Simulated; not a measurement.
# What other settings do to the phonons of SiGe2 (model cell, started as cuprite)

Aim: a phonon run on SiGe2 (model cell, started as cuprite) at the usual settings, then tests of other inputs against it.

Program: an electronic-structure code. Level of theory: DFT r2SCAN, scalar-relativistic, plane waves, PAW. Results are calculated unless marked as measured.

The structure was built from a prototype and need not be the compound's stable phase.

## (1) The structure

It takes space group Pn-3m (No. 224, cubic). Conventional cell: a = 5.288 Å, b = 5.288 Å, c = 5.288 Å, α = 90.00°, β = 90.00°, γ = 90.00°. Si has 4 Ge at 2.29 Å nearest. Nearest to Ge lie 2 Si at 2.29 Å. Farther neighbours are not listed.

## (2) Zone-centre response

The cell comes from relaxations at this level that are not shown. The zone centre comes first: it holds the modes that light can see, as far as symmetry allows. No field response is asked, since the mesh shows no gap.

Input file input.yaml:

```yaml
crystal:
  lattice:
    - [5.2880224348, 0.0, 0.0]
    - [0.0, 5.2880224348, 0.0]
    - [0.0, 0.0, 5.2880224348]
  atoms:
    - { symbol: Si, position: [0.0, 0.0, 0.0] }
    - { symbol: Si, position: [0.5, 0.5, 0.5] }
    - { symbol: Ge, position: [0.25, 0.25, 0.25] }
    - { symbol: Ge, position: [0.75, 0.75, 0.25] }
    - { symbol: Ge, position: [0.75, 0.25, 0.75] }
    - { symbol: Ge, position: [0.25, 0.75, 0.75] }
kpoints:
  mp_grid: { grid: [8, 8, 8] }
hamiltonian:
  xc: r2scan
scf:
  occupations: { method: methfessel_paxton, width: 0.2 }
output:
  eigenvalues: true
phonons:
  method: dfpt
```

Run with:

```bash
> dft run input.yaml --threads 8 --pin off --max-ram 14336MiB --backend cpu --events-out ev --progress --plain --runs-dir out
```

Numbers of over 12 decimals in the logs are rounded to 6 here.

What it wrote:

```text
Engine: dft, aarch64-unknown-linux-gnu
Pseudopotentials: kind: paw
Pseudopotential: Si, paw, valence charge 4, recommended cutoff 500 eV (meta_gga), Si.paw
Pseudopotential: Ge, paw, valence charge 14, recommended cutoff 500 eV (meta_gga), Ge.paw
Functional definition: r2SCAN
  parameter k0 = 0.174
  parameter k1 = 0.065
  parameter a1 = 4.9479
  exchange = r2scan_x(k0 = k0, k1 = k1, a1 = a1)
  correlation = r2scan_c
Crystal: 6 atoms, lattice volume = 147.870 Å³
Basis set: ecut = 500 eV, 3743 PW (Γ), exchange–correlation on 200×200×200 points (125 copies of the dense FFT grid, shifted against one another)
Bands: 39, of which v1, the nominal top of the filled ones, is band 32 counted from 1 (31 counted from 0)
Symmetry: 48 space group operations
k-points: 150 of 512 (irreducible under 2 space group operations, time reversal used)
Non-local potential: Si, projectors of the file, l = 0: 2, l = 1: 2, l = 2: 2
Non-local potential: Ge, projectors of the file, l = 0: 2, l = 1: 2, l = 2: 3, l = 3: 1
PAW form: soft (Blöchl's): semilocal exchange-correlation on the pseudo side does not see the compensation charge
PAW frozen core: Si, regenerated for the run's functional (the file was generated under x = pbe(κ = 0.804, μ = 0.219515), c = pbe(β = 0.066725))
PAW frozen core: Ge, regenerated for the run's functional (the file was generated under x = pbe(κ = 0.804, μ = 0.219515), c = pbe(β = 0.066725))
PAW one-centre angular grid: Si, 302 points (default); XC on 160 Gauss nodes
PAW one-centre angular grid: Ge, 590 points (default); XC on 160 Gauss nodes
Initial density: superposition of atomic densities (neutral atoms: chi_scale 0, normalization atom), corrected by the library's trained network
Initial wavefunctions: pseudopotential atomic-orbital guess
Functional: x = r2scan, c = r2scan; τ floored in thin density (d = 2e-4 eV/Å³)
SCF iter   1: F=—  HF=-18483.439119 eV  |F-HF|=—  |Δ(HF+E_count)|=         —  Δρ=7.76e-3  dr2=7.84e-2  dr2_τ=1.52e-2  ethr=1.77e-3  ⟨swp⟩=6.8  Hψ=23684  notcnv=0
preconditioner: auto → Kerker (q_TF=auto, 2.373 Å⁻¹)  [metal: Δε(μ)=0.047 eV  Ē_g=7.611 eV  σ=0.200 eV  W_gap=0.20  n_scr=26 (ndim 8)  ℏωp=15.0 eV  f_vac=0.000  D(μ)=3.82/eV (n_scr^D=26)]
SCF iter   2: F=—  HF=-18483.469186 eV  |F-HF|=—  |Δ(HF+E_count)|=   3.01e-2  S|Δr|=    0.00e0  Δρ=3.96e-3  dr2=2.60e-2  dr2_τ=9.64e-5  ethr=1.22e-4  ⟨swp⟩=2.0  Hψ=11890  notcnv=0
SCF iter   3: F=—  HF=-18483.465744 eV  |F-HF|=—  |Δ(HF+E_count)|=   3.44e-3  S|Δr|=    0.00e0  Δρ=2.12e-3  dr2=7.23e-3  dr2_τ=5.41e-5  ethr=4.07e-5  ⟨swp⟩=2.0  Hψ=7423  notcnv=0  defer=1
SCF iter   4: F=—  HF=-18483.464667 eV  |F-HF|=—  |Δ(HF+E_count)|=   1.08e-3  S|Δr|=    0.00e0  Δρ=2.95e-4  dr2=1.43e-4  dr2_τ=1.34e-6  ethr=1.13e-5  ⟨swp⟩=2.0  Hψ=7503  notcnv=0  defer=1
SCF iter   5: F=—  HF=-18483.464779 eV  |F-HF|=—  |Δ(HF+E_count)|=   1.12e-4  S|Δr|=    0.00e0  Δρ=1.07e-4  dr2=2.75e-5  dr2_τ=1.41e-7  ethr=2.24e-7  ⟨swp⟩=3.0  Hψ=11080  notcnv=0  defer=1
SCF iter   6: F=—  HF=-18483.464805 eV  |F-HF|=—  |Δ(HF+E_count)|=   2.60e-5  S|Δr|=    0.00e0  Δρ=3.24e-5  dr2=2.51e-6  dr2_τ=1.86e-8  ethr=4.30e-8  ⟨swp⟩=2.0  Hψ=10296  notcnv=0  defer=1
SCF iter   7: F=—  HF=-18483.464807 eV  |F-HF|=—  |Δ(HF+E_count)|=   1.87e-6  S|Δr|=    0.00e0  Δρ=7.31e-6  dr2=7.08e-8  dr2_τ=3.92e-10  ethr=3.92e-9  ⟨swp⟩=2.0  Hψ=10428  notcnv=0  defer=10
SCF iter   8: F=—  HF=-18483.464807 eV  |F-HF|=—  |Δ(HF+E_count)|=   8.17e-8  S|Δr|=    0.00e0  Δρ=1.59e-6  dr2=5.84e-9  dr2_τ=2.23e-11  ethr=1.11e-10  ⟨swp⟩=2.4  Hψ=9268  notcnv=0  defer=10
SCF iter   9: F=—  HF=-18483.464807 eV  |F-HF|=—  |Δ(HF+E_count)|=   5.06e-9  S|Δr|=    0.00e0  Δρ=3.94e-7  dr2=3.56e-10  dr2_τ=1.43e-12  ethr=9.13e-12  ⟨swp⟩=2.0  Hψ=10387  notcnv=0  defer=10
SCF iter  10: F=—  HF=-18483.464807 eV  |F-HF|=—  |Δ(HF+E_count)|=  3.13e-10  S|Δr|=    0.00e0  Δρ=8.40e-8  dr2=1.33e-11  dr2_τ=6.81e-14  ethr=1.00e-12  ⟨swp⟩=2.0  Hψ=7545  notcnv=0  defer=10
SCF iter  11: F=-18483.464807 eV  HF=-18483.464807 eV  |F-HF|=1.46e-11  |Δ(HF+E_count)|=  1.82e-11  S|Δr|=    0.00e0  Δρ=1.91e-8  dr2=4.58e-13  dr2_τ=3.65e-15  ethr=1.00e-12  ⟨swp⟩=10.0  Hψ=27137  notcnv=0
the search or the solves at the SCF's close seem to have found levels that the self-consistency loop had missed (the run counts 1). By its estimate they hold under 1e-12 electrons; where the run keeps them, the occupations were computed again with them
SCF 1 converged in 11 iterations: F = -18483.464807 eV  dr2 = 4.58e-13
  greatest PAW one-centre occupation: 0.998 electrons in one spin orbital (limit 2), on the Ge atom at site 3 (counted from 0), in its partial waves of l = 2
DFPT response loops at Γ: preconditioner auto → Kerker (q_TF=auto, 2.373 Å⁻¹) (partly filled bands, converged f_vac=0.000); β = 1.00, the filter's whole step (`scf.mixing.beta` (0.50) is not read by the response loops under this deck's `scf.mixing.preconditioner`; to damp them name `kerker` or `kerker_dos`, under which they read `scf.mixing.beta`, and type it under 1.00, their step now; both keys bind the ground state too); Broyden in place of MSR1
SCF converged after 11 iterations
Stability not checked: this state was not tested for a lower state beside it, because cold or Methfessel-Paxton smearing, or corrected tetrahedra, fill the levels in a way that the test cannot read (fill_not_monotonic; see scf.lower_state_search)
Free energy (F): -18483.464807 eV
Harris-Foulkes:  -18483.464807 eV  (|F-HF|=1.46e-11)
Internal energy: -18483.460287 eV  (E = F + TS)
E sigma→0 (E₀):  -18483.463677 eV
Entropy (-TS):   -0.004520 eV (-0.753 meV/atom)
Fermi energy:    6.467396 eV
--- Per-component energies (eV) ---
  E_band       = -746.431432
  E_kinetic    = 518.158410
  E_local      = -10411.145192  (includes V_loc(G=0)·N_el)
  E_nonlocal   = 1721.070407
  E_hartree    = 4530.668015
  E_xc         = -374.776607
  E_vxc        = -365.580034  (∫ρ·V_xc dr)
  E_paw        = -9165.726424  (= ΣΔE_a)
  E_vpaw       = -1290.111825  (= ΣTr[D̂ρ^β])
  E_aug_tail   = 0.000092  (compensation charges beyond the density's cutoff)
  E_vtau       = 19.840712  (kinetic-family band-sum trace: ∫τ·v_τ [+ j·A + Jᵃ·Aᵃ] dr)
  E_ewald      = -5297.213060
  E_core_change = -4.495929  (= ΣΔE_core)
  E_smearing   = -0.004520  (= −TS)
  E_closure    = -0.000000  (closes the sum)
  Σ components = -18483.464807   (vs F -18483.464807, Δ=0.00e0)
--- Band table (eV; the first three rows and the last of 150) ---
  k-point 0: bands = [... 28 lower, 3.5441, 3.5441, 4.8426, 7.4552, 7.4552, 7.4552, 8.0962, 8.0962, ... 3 higher]
  k-point 1: bands = [... 28 lower, 3.6280, 3.7368, 5.3159, 7.0288, 7.0288, 7.0934, 8.1783, 8.3564, ... 3 higher]
  k-point 2: bands = [... 28 lower, 3.8783, 4.2690, 6.2165, 6.3433, 6.6720, 6.6720, 7.8428, 7.9130, ... 3 higher]
  k-point 149: bands = [... 28 lower, 5.7808, 5.7808, 5.7808, 6.6814, 8.2710, 8.2710, 9.0991, 9.0991, ... 3 higher]
--- Phonons (Γ-DFPT): 2 representative perturbations + reference, on 150 of 512 k-points (Σ response iterations 16) ---
  k mesh reduced under 2 symmetry operations, with k and −k counted as one. Each operation leaves every solved perturbation unchanged. A smaller set is not considered because the functional reads the kinetic-energy density
  ASR residual: 1.043e-4 → 0.000e0 eV/Å²; symmetrization residual: 1.400e-6 eV/Å²
  ASR residual per site (eV/Å²): 3.80e-5 3.80e-5 1.04e-4 1.04e-4 1.04e-4 1.04e-4
  Γ frequencies (cm⁻¹): -151.74 -151.74 -151.74 -141.16 -141.16 -107.88 -107.88 -107.88 0.00 0.00 0.00 287.82 302.39 302.39 302.39 437.05 437.05 437.05
  non-analytic LO–TO correction: not included (Born effective charges unavailable; polar crystals: no LO–TO splitting at Γ)
```

It took 4 min on 8 threads of Arm Neoverse N1, shared host; peak memory 5.1 GiB; 32 min of CPU time.

The column dr2 measures how far the density is from self-consistency, as an energy; F and HF (Harris–Foulkes) agree once it is small.

Numbers from this step:

```
volume per atom                                         : 24.64 Å³
gap on the k-mesh                                       : 0 eV
sum-rule residual before enforcement                    : 1.04e-4 eV/Å²
point group                                             : m-3m
highest optical mode at the zone centre (no LO-TO term) : 437.1 cm⁻¹
lowest optical zone-centre mode                         : -151.7 cm⁻¹
```

Patterns of degenerate modes are one choice out of their space. Modes at Γ, with each element's share of the kinetic energy (negative means imaginary):

| mode | frequency (cm⁻¹) | symmetry | Si % | Ge % |
| --- | --- | --- | --- | --- |
| 1 | -151.7 | T2u | 0 | 100 |
| 2 | -151.7 | T2u | 0 | 100 |
| 3 | -151.7 | T2u | 0 | 100 |
| 4 | -141.2 | Eu | 0 | 100 |
| 5 | -141.2 | Eu | 0 | 100 |
| 6 | -107.9 | T1u | 27 | 73 |
| 7 | -107.9 | T1u | 27 | 73 |
| 8 | -107.9 | T1u | 27 | 73 |
| 9 | 0.0 | acoustic | 16 | 84 |
| 10 | 0.0 | acoustic | 16 | 84 |
| 11 | 0.0 | acoustic | 16 | 84 |
| 12 | 287.8 | A2u | 0 | 100 |
| 13 | 302.4 | T2g | 100 | 0 |
| 14 | 302.4 | T2g | 100 | 0 |
| 15 | 302.4 | T2g | 100 | 0 |
| 16 | 437.1 | T1u | 57 | 43 |
| 17 | 437.1 | T1u | 57 | 43 |
| 18 | 437.1 | T1u | 57 | 43 |

Displacements in mode 1 (-151.7 cm⁻¹), the largest set to 1:
```
Si1  0.00  0.00  0.00
Si2  0.00  0.00  0.00
Ge3 -1.00  0.59  0.41
Ge4 -0.20 -0.20 -0.41
Ge5  0.20 -0.59 -0.80
Ge6  1.00  0.20  0.80
```

Displacements in mode 17 (437.1 cm⁻¹), the largest set to 1:
```
Si1  0.00  0.00  1.00
Si2  0.00  0.00  1.00
Ge3 -0.23 -0.23 -0.19
Ge4  0.23  0.23 -0.19
Ge5 -0.23  0.23 -0.19
Ge6  0.23 -0.23 -0.19
```

Before it was imposed, the acoustic sum rule was missed by 1.0e-4 eV/Å². Small misses are needed for a sound result but don't prove that mesh and cutoff are converged. The lowest optical mode is imaginary, 151.7i cm⁻¹, so the energy falls along it.

## (3) Phonons on a q mesh

Stability and thermal properties need the whole zone. Linear response on a 2×2×2 q mesh gives force constants as far as a supercell of that size would.

Changes to input.yaml since step 2:

```diff
@@ -22 +22,8 @@
   method: dfpt
+  qmesh: [2, 2, 2]
+  temperatures: { t_max: 1000, t_step: 50 }
+  qpath:
+    path:
+      - [[0.0, 0.0, 0.0], [0.0, 0.5, 0.0], [0.5, 0.5, 0.0], [0.0, 0.0, 0.0], [0.5, 0.5, 0.5], [0.0, 0.5, 0.0]]
+      - [[0.5, 0.5, 0.5], [0.5, 0.5, 0.0]]
+    npoints: 10
```

What it wrote:

```text
Warning: phonons: the dynamical matrix that this run interpolates holds no multipole term above the dipole-dipole one, and a site of this crystal is no centre of inversion, so its interpolated transverse optical and acoustic branches and sound speeds can stay off near Gamma, and the density of states and the thermodynamics with them. What a run solves at a wave vector of phonons.qpoints, Gamma apart, where the deck admits one, is free of this, and under fd what a larger phonons.supercell samples
[...]
Crystal: 6 atoms, lattice volume = 147.870 Å³
Basis set: ecut = 500 eV, 3743 PW (Γ), exchange–correlation on 200×200×200 points (125 copies of the dense FFT grid, shifted against one another)
Bands: 39, of which v1, the nominal top of the filled ones, is band 32 counted from 1 (31 counted from 0)
Symmetry: 48 space group operations
k-points: 150 of 512 (irreducible under 2 space group operations, time reversal used)
[...]
SCF iter   1: F=—  HF=-18483.439119 eV  |F-HF|=—  |Δ(HF+E_count)|=         —  Δρ=7.76e-3  dr2=7.84e-2  dr2_τ=1.52e-2  ethr=1.77e-3  ⟨swp⟩=6.8  Hψ=23684  notcnv=0
[...]
SCF iter  11: F=-18483.464807 eV  HF=-18483.464807 eV  |F-HF|=1.46e-11  |Δ(HF+E_count)|=  1.82e-11  S|Δr|=    0.00e0  Δρ=1.91e-8  dr2=4.58e-13  dr2_τ=3.65e-15  ethr=1.00e-12  ⟨swp⟩=10.0  Hψ=27137  notcnv=0
[...]
SCF 1 converged in 11 iterations: F = -18483.464807 eV  dr2 = 4.58e-13
[...]
Basis set: ecut = 500 eV, 3743 PW (Γ), exchange–correlation on 160×160×160 points (64 copies of the dense FFT grid, shifted against one another)
k-points: 35 of 512
[...]
iter 1 solved again at ethr=1.45e-7 eV; its pass at ethr=3.10e-3 eV (dr2=9.27e-5 eV) is discarded
SCF iter   1: F=—  HF=-18483.464807 eV  |F-HF|=—  |Δ(HF+E_count)|=         —  Δρ=3.00e-7  dr2=9.13e-11  dr2_τ=3.19e-12  ethr=1.45e-7  ⟨swp⟩=3.5  Hψ=9798  notcnv=0
eigensolver tolerance schedule: the retry pair's looser diagonalisation over-reported the residual by 1015460.49 of it (diagonalisation noise at an unbounded share of the residual, at the tolerance the schedule requests for it); recorded, not acted on — ethr = c·dr2/N_el stays at c = 1.0e-1
[...]
SCF iter   2: F=—  HF=-18483.464807 eV  |F-HF|=—  |Δ(HF+E_count)|=   3.15e-7  S|Δr|=    0.00e0  Δρ=2.40e-7  dr2=4.18e-11  dr2_τ=4.31e-12  ethr=1.00e-12  ⟨swp⟩=3.8  Hψ=3201  notcnv=0
[...]
SCF iter   4: F=-18483.464807 eV  HF=-18483.464807 eV  |F-HF|=1.82e-11  |Δ(HF+E_count)|=  7.28e-12  S|Δr|=    0.00e0  Δρ=6.70e-8  dr2=4.50e-12  dr2_τ=1.48e-13  ethr=1.00e-12  ⟨swp⟩=3.8  Hψ=3294  notcnv=0
SCF 2 converged in 4 iterations: F = -18483.464807 eV  dr2 = 4.50e-12
[...]
phonons: the bands overlap, so this run is a metal and interpolates without the dipole-dipole term. If the crystal is really an insulator or semiconductor, its LO-TO splitting is missing
[...]
NSCF: frozen V_eff on 35 k-points
WARN: eigensolver did not converge in 2 slots of this pass, the one above among them; of largest residual over every band (k=3): 1 band(s) unlocked (lowest unlocked band 38, counted from 0; max residual 7.71e-3 eV among the unlocked bands, 7.71e-3 eV over every band); of lowest unlocked band (k=3): band 38
[...]
SCF converged after 11 iterations
[...]
Free energy (F): -18483.464807 eV
[...]
Internal energy: -18483.460287 eV  (E = F + TS)
E sigma→0 (E₀):  -18483.463677 eV
Entropy (-TS):   -0.004520 eV (-0.753 meV/atom)
Fermi energy:    6.467396 eV
[...]
--- Band table (eV; the first three rows and the last of 150) ---
  k-point 0: bands = [... 28 lower, 3.5441, 3.5441, 4.8426, 7.4552, 7.4552, 7.4552, 8.0962, 8.0962, ... 3 higher]
  k-point 1: bands = [... 28 lower, 3.6280, 3.7368, 5.3159, 7.0288, 7.0288, 7.0934, 8.1783, 8.3564, ... 3 higher]
  k-point 2: bands = [... 28 lower, 3.8783, 4.2690, 6.2165, 6.3433, 6.6720, 6.6720, 7.8428, 7.9130, ... 3 higher]
  k-point 149: bands = [... 28 lower, 5.7808, 5.7808, 5.7808, 6.6814, 8.2710, 8.2710, 9.0991, 9.0991, ... 3 higher]
[...]
ASR residual: 1.043e-4 → 0.000e0 eV/Å²; symmetrization residual: 1.400e-6 eV/Å²
  ASR residual per site (eV/Å²): 3.80e-5 3.80e-5 1.04e-4 1.04e-4 1.04e-4 1.04e-4
[...]
--- Phonons (arbitrary-q DFPT): 4 irreducible q on the 2×2×2 mesh ---
  q = [0.0000, 0.0000, 0.0000] (star 1, of the zone-centre solve; hermiticity 2.75e-7, symmetrization 3.45e-8): -151.74 -151.74 -151.74 -141.16 -141.16 -107.88 -107.88 -107.88 -0.00 0.00 0.00 287.82 302.39 302.39 302.39 437.05 437.05 437.05
  q = [0.0000, 0.0000, -0.5000] (star 3, 4 solved perturbations in 610 linear systems a pass and spin channel, the states on 260 of 512 k-point pairs; hermiticity 4.04e-7, symmetrization 8.20e-13): -144.39 -144.39 -126.30 -126.30 -120.32 -120.32 -95.41 -95.41 -17.78 -17.78 153.15 153.15 290.21 290.21 384.95 384.95 439.76 439.76
[...]
sum rule: each row above includes the acoustic sum rule's correction from the zone centre's row sums; it moved no ω² by more than (0.84 cm⁻¹)²
  mesh force constants: q→R imaginary residual 2.79e-17; ASR residual 1.043e-4 → 0.000e0 eV/Å²; symmetrization residual 1.599e-14 eV/Å²
  interpolated dispersion: 62 rows × 18 modes
  density of states and harmonic sums: on the 12×12×12 q-mesh, interpolated from the force constants of a 2×2×2 supercell (no non-analytic term)
  largest difference from the sums on the solved wave vectors: F 6.94e-2 eV, S 9.30e-5 and C_V 2.35e-5 eV/K
  zero-point energy: 0.156629 eV/cell   skipped modes (ω ≤ 0): 841, of them read as no rigid motion or as one in doubt: 838 (9.975e0 modes/cell left out, lowest -179.55 cm⁻¹)   left out of the sums: 5.54e-1 of the cell's modes: C_V's classical limit lies that fraction below 3 k_B per atom; for a crystal, a wire or a layer, F and S can be off by more, and a phonons.interpolated_qmesh denser along its periods is the remedy for the sampling
```

Wall time 23 min (8 threads); peak memory 6 GiB.

Numbers from this step:

- lowest frequency on the path: -179.5 cm⁻¹
- highest frequency on the path or at a solved wavevector: 439.8 cm⁻¹
- lowest mode on the q mesh (acoustic modes at Γ apart): -179.6 cm⁻¹

Frequencies (cm⁻¹) solved at each irreducible wavevector; negative means imaginary. Frequencies by wavevector, by row:

| q in reciprocal lattice units | star | mode 1 | mode 2 | mode 3 | mode 4 | mode 16 | mode 17 | mode 18 |
| --- | --- | --- | --- | --- | --- | --- | --- | --- |
| 0 0 0 | 1 | -151.7 | -151.7 | -151.7 | -141.2 | 437.1 | 437.1 | 437.1 |
| 0 0 -0.5 | 3 | -144.4 | -144.4 | -126.3 | -126.3 | 384.9 | 439.8 | 439.8 |
| 0 -0.5 -0.5 | 3 | -159.7 | -159.7 | -131.2 | -131.2 | 388 | 435.9 | 435.9 |
| -0.5 -0.5 -0.5 | 1 | -179.6 | -179.6 | -179.6 | -110.3 | 437.2 | 437.2 | 437.2 |

Symmetry leaves 4 wavevectors to solve. The lowest mode among them, the acoustic zeros apart, lies at q = (-0.5, -0.5, -0.5) and is imaginary, 179.6i cm⁻¹, so the energy falls along it.

## (4) Test: finite displacements in the unit cell alone

The change under test: finite displacements in the unit cell alone. Against the base run the input also has a cap on SCF iterations.

input.yaml, the sections that differ from step 3:

```yaml
scf:
  occupations: { method: methfessel_paxton, width: 0.2 }
  max_iter: 90
phonons:
  method: fd
# crystal, kpoints, hamiltonian, output: as in step 3
```

What it wrote:

```text
Error: invalid value for `phonons.supercell`: required by the finite-displacement method on a deck with neither qmesh nor qpoints — the diagonal repeat sets the real-space truncation of the force constants; set supercell: [n1, n2, n3], or qmesh: [n1, n2, n3] to solve the wavevectors of that mesh each in its own smallest supercell, or method: dfpt for the supercell-free response
```

Run time: 0.03 s. Hardware: 8 threads; peak memory 0.036 GiB.

The input was rejected at the start.

The program's message: “Error: invalid value for `phonons.supercell`: required by the finite-displacement method on a deck with neither qmesh nor qpoints — the diagonal repeat sets the real-space truncation of the force cons …”

The fault put into the input: finite displacements without a supercell.

(Continued in part 2 of 2.)

[Logs are printed without paths, hosts, clocks, repeated set-up lines and the standing remarks that a program may print on its own settings, such as how far it seeks lower states.]

[Hosts, paths, dates, database ids (printed as entryN), source tags and the programs' standing remarks are cut or masked in the printed files.]
